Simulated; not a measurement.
# Br on Cr(100): change of the work function, part 4 of 5

Wanted: Δφ(θ) for Br/Cr(100), starting from the hollow site.

Plane-wave DFT, RPBE, built-in PAW.

So far, work function, upper face (eV): step 2 (the clean slab) 3.59; step 3 (21 atoms, coverage 0.25 ML, cell 2x2) 4.05; step 4 (22 atoms, coverage 0.5 ML, cell 2x2) 4.39.

## 5. The covered slab, k-mesh 10×10×1, coverage 1 ML

System of this step: Br/Cr(100). The cell holds 6 atoms: 5 Cr and 1 Br. Cell: a = 2.880 Å, b = 2.880 Å, c = 25.629 Å, α = 90.0°, β = 90.0°, γ = 90.0°. Vacuum lies along c.

Another coverage, to see how the dipoles act on each other as their distance changes.

input.yaml

```yaml
crystal:
  lattice:
    - [2.88, 0.0, 0.0]
    - [0.0, 2.88, 0.0]
    - [0.0, 0.0, 25.6293122189]
  atoms:
    - { symbol: Cr, position: [0.0, 0.0, 0.3511604183], spin: 2.7 }
    - { symbol: Cr, position: [0.5, 0.5, 0.4073460852], spin: -1.74 }
    - { symbol: Cr, position: [0.0, 0.0, 0.4650911842], spin: 1.55 }
    - { symbol: Cr, position: [0.5, 0.5, 0.523319119], spin: -1.71 }
    - { symbol: Cr, position: [0.0, 0.0, 0.5785156467], spin: 2.65 }
    - { symbol: Br, position: [0.5, 0.5, 0.6488395817] }
magnetization:
  spin_polarized: true
kpoints:
  mp_grid: { grid: [10, 10, 1] }
hamiltonian:
  xc: rpbe
scf:
  occupations: { method: fermi_dirac, width: 0.1 }
  convergence: { dr2_threshold: 1.0e-08 }
efield:
  axis: 3
  dipole_correction: true
  ramp_position: 0.97
  ramp_width: 0.06
relax:
  f_tol: 0.02
  max_steps: 60
  constraints: [{ sites: [0, 1] }]
output:
  bader: true
  write_potential: true
  write_density: true
  volumetric_format: npy
```

Command:

```console
dft run input.yaml --threads 4 --pin off --max-ram 12288MiB --backend cpu --events-out ev --progress --plain --runs-dir out
```

Numbers of over 12 decimals in the logs are rounded to 6 here.

Log:

```text
[...]
Crystal: 6 atoms, lattice volume = 212.580 Å³
Basis set: ecut = 420 eV, 4129 PW (Γ), exchange–correlation on 40×40×360 points (8 copies of the dense FFT grid, shifted against one another)
Bands: 53, of which v1, the nominal top of the filled ones, is band 39 counted from 1 (38 counted from 0)
[...]
--- Bader charges: 6 sites ---
  site symbol  charge [e]  shift [e]    m [muB]
     0     Cr      0.0521     0.0002     3.1551
     1     Cr     -0.0577     0.0002    -1.8924
     2     Cr      0.0029     0.0000     1.5312
     3     Cr      0.0170     0.0001    -1.8814
     4     Cr      0.4350     0.0008     2.5490
     5     Br     -0.4492     0.0009    -0.0170
  estimated error of the sums over rays = 4.9e-4 e
[key lines of the parts left out:]
SCF converged after 10 iterations
Magnetization: 3.4445 μB (40.2222 up, 36.7778 down)
Free energy (F): -19698.414804 eV
Fermi energy:    3.795009 eV
Dipole field:    D = -0.032648 V/Å  (p = -0.038354 e·Å, saw-weighted, corrected)
Work function:   Φ+ = 4.4263 eV   Φ− = 3.5896 eV
```

Run time: 95 s. Hardware: 4 threads of Arm Neoverse V1, shared host; peak memory 0.76 GiB; 6.2 min of CPU time.

Relaxation path:

```csv
step,energy less that of the first step (eV),largest force component (eV/Å)
1,0.0000,0.7586
2,-0.0379,0.3433
3,-0.0476,0.0590
4,-0.0477,0.0499
5,-0.0480,0.0021
```

Forces are held to the 8 operations that the run works with; a distortion that breaks them can't arise in this run.

The atoms that moved most (Å):

```csv
atom,dx,dy,dz,length
Br6,0.000,0.000,0.161,0.161
Cr5,0.000,0.000,0.074,0.074
Cr4,0.000,0.000,-0.038,0.038
Cr3,0.000,0.000,0.014,0.014
```

The relaxed structure:

```cif
data_structure
_symmetry_space_group_name_H-M 'P 1'
_symmetry_Int_Tables_number 1
_cell_length_a 2.8800
_cell_length_b 2.8800
_cell_length_c 25.6293
_cell_angle_alpha 90.000
_cell_angle_beta 90.000
_cell_angle_gamma 90.000
_cell_volume 212.58
loop_
_atom_site_label
_atom_site_type_symbol
_atom_site_fract_x
_atom_site_fract_y
_atom_site_fract_z
_atom_site_occupancy
Cr1 Cr 0.00000 0.00000 0.35116 1
Cr2 Cr 0.50000 0.50000 0.40735 1
Cr3 Cr 0.00000 0.00000 0.46562 1
Cr4 Cr 0.50000 0.50000 0.52184 1
Cr5 Cr 0.00000 0.00000 0.58139 1
Br6 Br 0.50000 0.50000 0.65513 1
```

Running mean over 1.44 Å of the planar mean; the ramp of the sawtooth is left out. Table of electron's electrostatic potential energy less the Fermi level by z:

```csv
z (Å),electron's electrostatic potential energy less the Fermi level (eV)
3,3.59
4,3.59
5,3.58
6,3.52
7,3.00
8,-1.48
9,-9.05
10,-9.89
11,-9.50
12,-9.76
13,-9.83
14,-9.13
15,-9.05
16,-8.12
17,-10.8
18,1.27
19,4.28
20,4.42
21,4.43
22,4.43
```

The relaxation took 5 steps and lowered the energy by 0.048 eV; the largest force on the free atoms ends at 0.0021 eV/Å.

The covered face has 4.43 eV, +0.84 eV against the clean one; the bare back face has moved by +0.00 eV, a measure of how thin the slab is.

## 6. Work function against coverage

This step: plane-wave DFT, RPBE, built-in PAW; work function against coverage.

The runs are now put side by side.

Numbers from this step:

| Quantity | Value |
| --- | --- |
| work function of the clean face | 3.588 eV |
| largest change of the work function | 0.8384 eV |

Table of work function of the covered face by coverage:

```csv
coverage (adsorbates/nm²),work function of the covered face (eV)
0.00,3.59
3.01,4.05
6.03,4.39
12.06,4.43
```

The dipole per adsorbate comes from the change of the cell's dipole. Coverage, by row:

```csv
coverage (1/nm²),coverage (ML),work function (eV),change (eV),"dipole per adsorbate, positive end outwards (debye)",mean height of the added atoms over the highest substrate atom (Å)
3.014,0.25,4.047,0.4593,-0.422,1.999
6.028,0.5,4.385,0.7971,-0.359,1.922
12.06,1,4.426,0.8384,-0.184,1.89
```

## 7. The slab at 0.25 ML, atoms frozen

This step: plane-wave DFT, RPBE, built-in PAW.

System of this step: Br/Cr(100). The cell holds 21 atoms: 20 Cr and 1 Br. Cell: a = 5.760 Å, b = 5.760 Å, c = 25.629 Å, α = 90.0°, β = 90.0°, γ = 90.0°. Vacuum lies along c.

To see where the charge goes, the covered slab, the bare substrate and the adsorbate layer are each run at the same frozen positions and on the same grid.

input.yaml

```yaml
crystal:
  lattice:
    - [5.76, 0.0, 0.0]
    - [0.0, 5.76, 0.0]
    - [0.0, 0.0, 25.6293122189]
  atoms:
    - { symbol: Cr, position: [0.0, 0.0, 0.3511604183], spin: 2.0 }
    - { symbol: Cr, position: [0.25, 0.25, 0.4073460852], spin: -2.0 }
    - { symbol: Cr, position: [-0.0010656545, -0.0010656545, 0.4650462268], spin: 2.0 }
    - { symbol: Cr, position: [0.25, 0.25, 0.5202820046], spin: -2.0 }
    - { symbol: Cr, position: [0.0058123832, 0.0058123832, 0.5785983141], spin: 2.0 }
    - { symbol: Cr, position: [0.0, 0.5, 0.3511604183], spin: 2.0 }
    - { symbol: Cr, position: [0.25, 0.75, 0.4073460852], spin: -2.0 }
    - { symbol: Cr, position: [-0.0010656545, 0.5010656545, 0.4650462268], spin: 2.0 }
    - { symbol: Cr, position: [0.25, 0.75, 0.5232744358], spin: -2.0 }
    - { symbol: Cr, position: [0.0058123832, 0.4941876168, 0.5785983141], spin: 2.0 }
    - { symbol: Cr, position: [0.5, 0.0, 0.3511604183], spin: 2.0 }
    - { symbol: Cr, position: [0.75, 0.25, 0.4073460852], spin: -2.0 }
    - { symbol: Cr, position: [0.5010656545, -0.0010656545, 0.4650462268], spin: 2.0 }
    - { symbol: Cr, position: [0.75, 0.25, 0.5232744358], spin: -2.0 }
    - { symbol: Cr, position: [0.4941876168, 0.0058123832, 0.5785983141], spin: 2.0 }
    - { symbol: Cr, position: [0.5, 0.5, 0.3511604183], spin: 2.0 }
    - { symbol: Cr, position: [0.75, 0.75, 0.4073460852], spin: -2.0 }
    - { symbol: Cr, position: [0.5010656545, 0.5010656545, 0.4650462268], spin: 2.0 }
    - { symbol: Cr, position: [0.75, 0.75, 0.5246694937], spin: -2.0 }
    - { symbol: Cr, position: [0.4941876168, 0.4941876168, 0.5785983141], spin: 2.0 }
    - { symbol: Br, position: [0.25, 0.25, 0.6565785094] }
magnetization:
  spin_polarized: true
kpoints:
  mp_grid: { grid: [5, 5, 1] }
hamiltonian:
  xc: rpbe
scf:
  occupations: { method: fermi_dirac, width: 0.1 }
  convergence: { dr2_threshold: 1.0e-08 }
efield:
  axis: 3
  dipole_correction: true
  ramp_position: 0.97
  ramp_width: 0.06
output:
  write_potential: true
  write_density: true
  volumetric_format: npy
```

Log:

```text
[...]
Crystal: 21 atoms, lattice volume = 850.319 Å³
Basis set: ecut = 420 eV, 16729 PW (Γ)
Bands: 197, of which v1, the nominal top of the filled ones, is band 144 counted from 1 (143 counted from 0)
Symmetry: 8 space group operations
k-points: 6 of 25
[...]
Starting moments: Σ|m| = 40 μB on 20 of 21 sites
[...]
SCF iter   1: F=—  HF=-70465.881166 eV  |F-HF|=—  |Δ(HF+E_count)|=         —  Δρ=6.96e-2 (↑6.65e-2 ↓6.96e-2)  dr2=1.36e2  dr2_m=1.21e1  M=9.580 μB ∫|m|=21.466 μB  β_m=1.00  ethr=3.10e-3  p=-0.000 e·Å  D=-2.32e-7 V/Å  ΔV_dip=0.00 eV  dr2_dipole=1.89e-1  V_vac-E_F(+/−)=6.12/6.12 eV  ⟨swp⟩=9.2  Hψ=11838  notcnv=0
[...]
SCF iter  17: F=-70426.087483 eV  HF=-70426.087483 eV  |F-HF|=4.89e-9  |Δ(HF+E_count)|=  3.93e-10  Δρ=3.45e-7 (↑2.82e-7 ↓3.45e-7)  dr2=5.27e-9  dr2_m=6.86e-11  M=15.603 μB ∫|m|=45.665 μB  ethr=1.00e-12  p=-0.088 e·Å  D=-1.87e-2 V/Å  ΔV_dip=0.48 eV  dr2_dipole=3.60e-10  V_vac-E_F(+/−)=4.05/3.57 eV  ⟨swp⟩=7.8  Hψ=9314  notcnv=0
SCF 1 converged in 17 iterations: F = -70426.087483 eV  dr2 = 5.27e-9
[...]
SCF converged after 17 iterations
Magnetization: 15.6030 μB (151.3015 up, 135.6985 down)
Absolute magnetization: 45.6648 μB (∫|ρ↑−ρ↓|, with the PAW one-centre terms)
[...]
Per-site moments (μB) at R_I (Å): [(2.686889, 1.028838), (-1.743435, 1.028838), (1.490507, 1.026015), (-1.716988, 1.026015), (2.529183, 1.023791), (2.686889, 1.028838), (-1.726883, 1.028838), (1.490507, 1.026015), (-1.700384, 1.023791), (2.529183, 1.023791), (2.686889, 1.028838), (-1.726883, 1.028838), (1.490507, 1.026015), (-1.700384, 1.023791), (2.529183, 1.023791), (2.686889, 1.028838), (-1.723161, 1.028838), (1.490507, 1.026015), (-1.690486, 1.031468), (2.529183, 1.023791), (-0.028325, 1.163142)]
Free energy (F): -70426.087483 eV
[...]
Internal energy: -70425.672773 eV  (E = F + TS)
E sigma→0 (E₀):  -70425.880128 eV
Entropy (-TS):   -0.414710 eV (-19.748 meV/atom)
Fermi energy:    3.006176 eV
Dipole field:    D = -0.018733 V/Å  (p = -0.088029 e·Å, saw-weighted, corrected)
Work function:   Φ+ = 4.0468 eV   Φ− = 3.5667 eV
[...]
--- Band table (eV; the first three rows and the last of 12) ---
  k-point 0 ↑: bands = [... 140 lower, 2.4008, 2.5026, 2.6801, 2.7103, 2.7682, 2.7695, 2.9229, 2.9888, ... 49 higher]
  k-point 1 ↑: bands = [... 140 lower, 2.4027, 2.4238, 2.4621, 2.5911, 2.6831, 2.7015, 2.7372, 2.7679, ... 49 higher]
  k-point 2 ↑: bands = [... 140 lower, 2.1892, 2.2280, 2.2467, 2.3791, 2.3899, 2.5198, 2.6509, 2.6856, ... 49 higher]
  k-point 5 ↓: bands = [... 140 lower, 4.0643, 4.0797, 4.1052, 4.1088, 4.1658, 4.1771, 4.2107, 4.2806, ... 49 higher]
```

Wall time 3.3 min (4 threads); peak memory 4.2 GiB.

This step gave:

| Quantity | Value |
| --- | --- |
| energy at zero smearing | -70425.8801 eV |
| total moment | 15.60 μB |
| work function, upper face | 4.047 eV |
| work function, lower face | 3.567 eV |
| dipole along the normal | -0.08803 e·Å |
| step between the vacuum levels | 0.4801 eV |

The work function of the upper face is 4.05 eV.

## 8. The substrate of the 0.25 ML cell alone

System of this step: Br/Cr(100), substrate alone, atoms held. The cell holds 20 atoms: 20 Cr. Cell: a = 5.760 Å, b = 5.760 Å, c = 25.629 Å, α = 90.0°, β = 90.0°, γ = 90.0°. Vacuum lies along c.

The second part, atoms unmoved.

input.yaml

```yaml
crystal:
  lattice:
    - [5.76, 0.0, 0.0]
    - [0.0, 5.76, 0.0]
    - [0.0, 0.0, 25.6293122189]
  atoms:
    - { symbol: Cr, position: [0.0, 0.0, 0.3511604183], spin: 2.69 }
    - { symbol: Cr, position: [0.25, 0.25, 0.4073460852], spin: -1.74 }
    - { symbol: Cr, position: [-0.0010656545, -0.0010656545, 0.4650462268], spin: 1.49 }
    - { symbol: Cr, position: [0.25, 0.25, 0.5202820046], spin: -1.72 }
    - { symbol: Cr, position: [0.0058123832, 0.0058123832, 0.5785983141], spin: 2.53 }
    - { symbol: Cr, position: [0.0, 0.5, 0.3511604183], spin: 2.69 }
    - { symbol: Cr, position: [0.25, 0.75, 0.4073460852], spin: -1.73 }
    - { symbol: Cr, position: [-0.0010656545, 0.5010656545, 0.4650462268], spin: 1.49 }
    - { symbol: Cr, position: [0.25, 0.75, 0.5232744358], spin: -1.7 }
    - { symbol: Cr, position: [0.0058123832, 0.4941876168, 0.5785983141], spin: 2.53 }
    - { symbol: Cr, position: [0.5, 0.0, 0.3511604183], spin: 2.69 }
    - { symbol: Cr, position: [0.75, 0.25, 0.4073460852], spin: -1.73 }
    - { symbol: Cr, position: [0.5010656545, -0.0010656545, 0.4650462268], spin: 1.49 }
    - { symbol: Cr, position: [0.75, 0.25, 0.5232744358], spin: -1.7 }
    - { symbol: Cr, position: [0.4941876168, 0.0058123832, 0.5785983141], spin: 2.53 }
    - { symbol: Cr, position: [0.5, 0.5, 0.3511604183], spin: 2.69 }
    - { symbol: Cr, position: [0.75, 0.75, 0.4073460852], spin: -1.72 }
    - { symbol: Cr, position: [0.5010656545, 0.5010656545, 0.4650462268], spin: 1.49 }
    - { symbol: Cr, position: [0.75, 0.75, 0.5246694937], spin: -1.69 }
    - { symbol: Cr, position: [0.4941876168, 0.4941876168, 0.5785983141], spin: 2.53 }
magnetization:
  spin_polarized: true
kpoints:
  mp_grid: { grid: [5, 5, 1] }
hamiltonian:
  xc: rpbe
scf:
  occupations: { method: fermi_dirac, width: 0.1 }
  convergence: { dr2_threshold: 1.0e-08 }
efield:
  axis: 3
  dipole_correction: true
  ramp_position: 0.97
  ramp_width: 0.06
output:
  write_potential: true
  write_density: true
  volumetric_format: npy
```

Log:

```text
[...]
Crystal: 20 atoms, lattice volume = 850.319 Å³
Basis set: ecut = 420 eV, 16729 PW (Γ)
Bands: 193, of which v1, the nominal top of the filled ones, is band 140 counted from 1 (139 counted from 0)
Symmetry: 8 space group operations
k-points: 6 of 25
[...]
Starting moments: Σ|m| = 40.57 μB on 20 of 20 sites
[...]
SCF iter   1: F=—  HF=-67673.116931 eV  |F-HF|=—  |Δ(HF+E_count)|=         —  Δρ=6.78e-2 (↑6.78e-2 ↓6.04e-2)  dr2=1.38e2  dr2_m=8.69e0  M=11.172 μB ∫|m|=23.073 μB  β_m=1.00  ethr=3.10e-3  p=-0.000 e·Å  D=-2.33e-7 V/Å  ΔV_dip=0.00 eV  dr2_dipole=2.48e-3  V_vac-E_F(+/−)=6.07/6.07 eV  ⟨swp⟩=9.3  Hψ=11215  notcnv=0
[...]
SCF iter  17: F=-67633.990459 eV  HF=-67633.990459 eV  |F-HF|=9.75e-10  |Δ(HF+E_count)|=   4.12e-9  Δρ=1.49e-7 (↑1.49e-7 ↓1.40e-7)  dr2=5.76e-10  dr2_m=5.17e-11  M=16.695 μB ∫|m|=46.941 μB  ethr=1.00e-12  p=-0.002 e·Å  D=-4.52e-4 V/Å  ΔV_dip=0.01 eV  dr2_dipole=1.11e-11  V_vac-E_F(+/−)=3.60/3.59 eV  ⟨swp⟩=8.0  Hψ=9605  notcnv=0
SCF 1 converged in 17 iterations: F = -67633.990459 eV  dr2 = 5.76e-10
[...]
SCF converged after 17 iterations
Magnetization: 16.6949 μB (148.3474 up, 131.6526 down)
Absolute magnetization: 46.9405 μB (∫|ρ↑−ρ↓|, with the PAW one-centre terms)
[...]
Per-site moments (μB) at R_I (Å): [(2.699636, 1.028838), (-1.750611, 1.028838), (1.522707, 1.026015), (-1.668304, 1.026015), (2.671229, 1.023791), (2.699636, 1.028838), (-1.736339, 1.028838), (1.522707, 1.026015), (-1.721526, 1.023791), (2.671229, 1.023791), (2.699636, 1.028838), (-1.736339, 1.028838), (1.522707, 1.026015), (-1.721526, 1.023791), (2.671229, 1.023791), (2.699636, 1.028838), (-1.728490, 1.028838), (1.522707, 1.026015), (-1.776695, 1.031468), (2.671229, 1.023791)]
Free energy (F): -67633.990459 eV
[...]
Internal energy: -67633.508497 eV  (E = F + TS)
E sigma→0 (E₀):  -67633.749478 eV
Entropy (-TS):   -0.481962 eV (-24.098 meV/atom)
Fermi energy:    2.844294 eV
Dipole field:    D = -0.000454 V/Å  (p = -0.002134 e·Å, saw-weighted, corrected)
Work function:   Φ+ = 3.5991 eV   Φ− = 3.5875 eV
[...]
--- Band table (eV; the first three rows and the last of 12) ---
  k-point 0 ↑: bands = [... 136 lower, 2.0670, 2.2428, 2.5334, 2.5408, 2.5609, 2.6088, 2.6148, 2.8407, ... 49 higher]
  k-point 1 ↑: bands = [... 136 lower, 2.1754, 2.2764, 2.2941, 2.3156, 2.4653, 2.5541, 2.5591, 2.5758, ... 49 higher]
  k-point 2 ↑: bands = [... 136 lower, 2.0001, 2.0253, 2.0782, 2.2133, 2.2338, 2.3591, 2.5039, 2.5210, ... 49 higher]
  k-point 5 ↓: bands = [... 136 lower, 3.9093, 3.9292, 3.9565, 3.9761, 3.9988, 4.0529, 4.0558, 4.0858, ... 49 higher]
```

Wall time 3.3 min (4 threads); peak memory 4.2 GiB.

This step gave:

```yaml
energy_at_zero_smearing: -67633.7495 eV
total_moment: 16.69 μB
work_function_upper_face: 3.599 eV
dipole_along_the_normal: -0.002134 e·Å
```

Site moment by atom:

```csv
atom,site moment (μB)
Cr1,2.70
Cr2,-1.75
Cr3,1.52
Cr4,-1.67
Cr5,2.67
Cr6,2.70
Cr7,-1.74
Cr8,1.52
Cr9,-1.72
Cr10,2.67
Cr11,2.70
Cr12,-1.74
Cr13,1.52
Cr14,-1.72
Cr15,2.67
Cr16,2.70
Cr17,-1.73
Cr18,1.52
Cr19,-1.78
Cr20,2.67
```

The work function of the upper face is 3.60 eV.

## 9. The adsorbate layer of the 0.25 ML cell alone

System of this step: Br/Cr(100), adsorbate layer alone, atoms held. The cell holds 1 atom: 1 Br. Cell: a = 5.760 Å, b = 5.760 Å, c = 25.629 Å, α = 90.0°, β = 90.0°, γ = 90.0°. Vacuum lies along c.

The third part; a free layer of atoms may carry a moment, so spin is on.

input.yaml, the sections that differ from step 8:

```yaml
crystal:
  lattice:
    - [5.76, 0.0, 0.0]
    - [0.0, 5.76, 0.0]
    - [0.0, 0.0, 25.6293122189]
  atoms:
    - { symbol: Br, position: [0.25, 0.25, 0.6565785094], spin: 1.0 }
# magnetization, kpoints, hamiltonian, scf, efield, output: as in step 8
```

Log:

```text
[...]
Crystal: 1 atoms, lattice volume = 850.319 Å³
Basis set: ecut = 420 eV, 16729 PW (Γ)
Bands: 8, of which v1, the nominal top of the filled ones, is band 4 counted from 1 (3 counted from 0)
Symmetry: 8 space group operations
k-points: 6 of 25
[...]
Starting moments: Σ|m| = 1 μB on 1 of 1 site
[...]
SCF iter   1: F=—  HF=-2788.459081 eV  |F-HF|=—  |Δ(HF+E_count)|=         —  Δρ=5.82e-4 (↑5.82e-4 ↓4.11e-4)  dr2=4.01e-4  dr2_m=1.81e-3  M=0.999 μB ∫|m|=1.002 μB  β_m=1.00  ethr=7.03e-6  p=0.000 e·Å  D=9.28e-10 V/Å  ΔV_dip=-0.00 eV  dr2_dipole=1.08e-11  V_vac-E_F(+/−)=7.34/7.34 eV  ⟨swp⟩=3.0  Hψ=1118  notcnv=0
[...]
spin=Collinear: Resta preconditioning applied to the charge; magnetization (m = ρ↑ − ρ↓) channel mixes plain (no charge-response kernel on spin).
SCF iter   2: F=—  HF=-2788.460203 eV  |F-HF|=—  |Δ(HF+E_count)|=   1.12e-3  Δρ=1.50e-4 (↑1.50e-4 ↓6.75e-5)  dr2=1.45e-4  dr2_m=3.14e-5  M=0.999 μB ∫|m|=1.002 μB  β_m=1.00  ethr=5.73e-6  p=-0.000 e·Å  D=-6.17e-7 V/Å  ΔV_dip=0.00 eV  dr2_dipole=3.54e-12  V_vac-E_F(+/−)=7.35/7.35 eV  ⟨swp⟩=2.0  Hψ=144  notcnv=0  κ⁻¹=1.0e0(r=1)
[...]
SCF iter   5: F=—  HF=-2788.461549 eV  |F-HF|=—  |Δ(HF+E_count)|=   2.11e-4  Δρ=3.90e-6 (↑2.03e-6 ↓3.90e-6)  dr2=8.51e-8  dr2_m=4.94e-8  M=0.999 μB ∫|m|=1.002 μB  β_m=1.20  ethr=3.07e-8  p=-0.000 e·Å  D=-1.44e-6 V/Å  ΔV_dip=0.00 eV  dr2_dipole=5.11e-14  V_vac-E_F(+/−)=7.35/7.35 eV  ⟨swp⟩=2.5  Hψ=150  notcnv=0
[...]
spin-set hold released at iteration 5 (site moments contracting): the magnetisation degrees of freedom join the quasi-Newton model from the next iteration; the mixer history was flushed
SCF iter   6: F=—  HF=-2788.461665 eV  |F-HF|=—  |Δ(HF+E_count)|=   1.15e-4  Δρ=3.28e-6 (↑1.43e-6 ↓3.28e-6)  dr2=1.10e-7  dr2_m=1.75e-8  M=0.999 μB ∫|m|=1.002 μB  β_m=1.20  ethr=1.22e-9  p=-0.000 e·Å  D=-1.39e-6 V/Å  ΔV_dip=0.00 eV  dr2_dipole=2.84e-14  V_vac-E_F(+/−)=7.35/7.35 eV  ⟨swp⟩=3.0  Hψ=192  notcnv=0  κ⁻¹=1.0e0(r=1)
density mixer auto → broyden: gapped, with many states about μ (density of states about μ 1.84 of a free-electron gas's, 30 screened modes)
SCF iter   7: F=—  HF=-2788.461705 eV  |F-HF|=—  |Δ(HF+E_count)|=   4.06e-5  Δρ=2.96e-6 (↑1.46e-6 ↓2.96e-6)  dr2=1.06e-7  dr2_m=1.18e-8  M=0.999 μB ∫|m|=1.002 μB  β_m=1.20  ethr=1.22e-9  p=-0.000 e·Å  D=-1.37e-6 V/Å  ΔV_dip=0.00 eV  dr2_dipole=1.46e-14  V_vac-E_F(+/−)=7.35/7.35 eV  ⟨swp⟩=3.0  Hψ=156  notcnv=0  κ⁻¹=2.3e-2(r=2)
[...]
SCF iter  14: F=-2788.461782 eV  HF=-2788.461782 eV  |F-HF|=2.77e-11  |Δ(HF+E_count)|=   1.37e-8  Δρ=1.16e-8 (↑4.56e-9 ↓1.16e-8)  dr2=1.19e-12  dr2_m=2.83e-13  M=0.999 μB ∫|m|=1.002 μB  ethr=1.00e-12  p=-0.000 e·Å  D=-1.30e-6 V/Å  ΔV_dip=0.00 eV  dr2_dipole=1.76e-18  V_vac-E_F(+/−)=7.35/7.35 eV  ⟨swp⟩=3.4  Hψ=306  notcnv=0
SCF 1 converged in 14 iterations: F = -2788.461782 eV  dr2 = 1.19e-12
[...]
this state was not tested for a lower state beside it, because the mixer in use, unlike msr1, does not test its closes by its own steps (another_mixer; see scf.mixing.algorithm and scf.lower_state_search)
SCF converged after 14 iterations
Magnetization: 0.9987 μB (3.9993 up, 3.0007 down)
Absolute magnetization: 0.9988 μB (∫|ρ↑−ρ↓|, with the PAW one-centre terms)
[...]
Per-site moments (μB) at R_I (Å): [(0.993913, 2.376)]
Free energy (F): -2788.461782 eV
[...]
Internal energy: -2788.272690 eV  (E = F + TS)
E sigma→0 (E₀):  -2788.367236 eV
Entropy (-TS):   -0.189092 eV (-189.092 meV/atom)
Fermi energy:    -7.023945 eV
Dipole field:    D = -0.000001 V/Å  (p = -0.000006 e·Å, saw-weighted, corrected)
Work function:   Φ+ = 7.3487 eV   Φ− = 7.3487 eV
[...]
--- Band table (eV; the first three rows and the last of 12) ---
[...]
```

The job ended after 5.1 s (4 threads; peak memory 0.85 GiB; 19 s of CPU time).

Numbers from this step:

```
energy at zero smearing   : -2788.3672 eV
total moment              : 0.9987 μB
site moments              : 0.9939 μB
work function, upper face : 7.349 eV
dipole along the normal   : -6.12e-6 e·Å
```

Site moment by atom:

```csv
atom,site moment (μB)
Br1,0.994
```

The free layer carries a moment of 1.0 μB a cell.

(Continued in part 5 of 5.)

[Logs are printed without paths, hosts, clocks, repeated set-up lines and the standing remarks that a program may print on its own settings, such as how far it seeks lower states.]

[Hosts, paths, dates, database ids (printed as entryN), source tags and the programs' standing remarks are cut or masked in the printed files.]

[Maps of the electrostatic potential energy from the program leave out the sawtooth potential of an applied field or a dipole correction, so their vacuum need not be flat; planar profiles and work functions include it.]
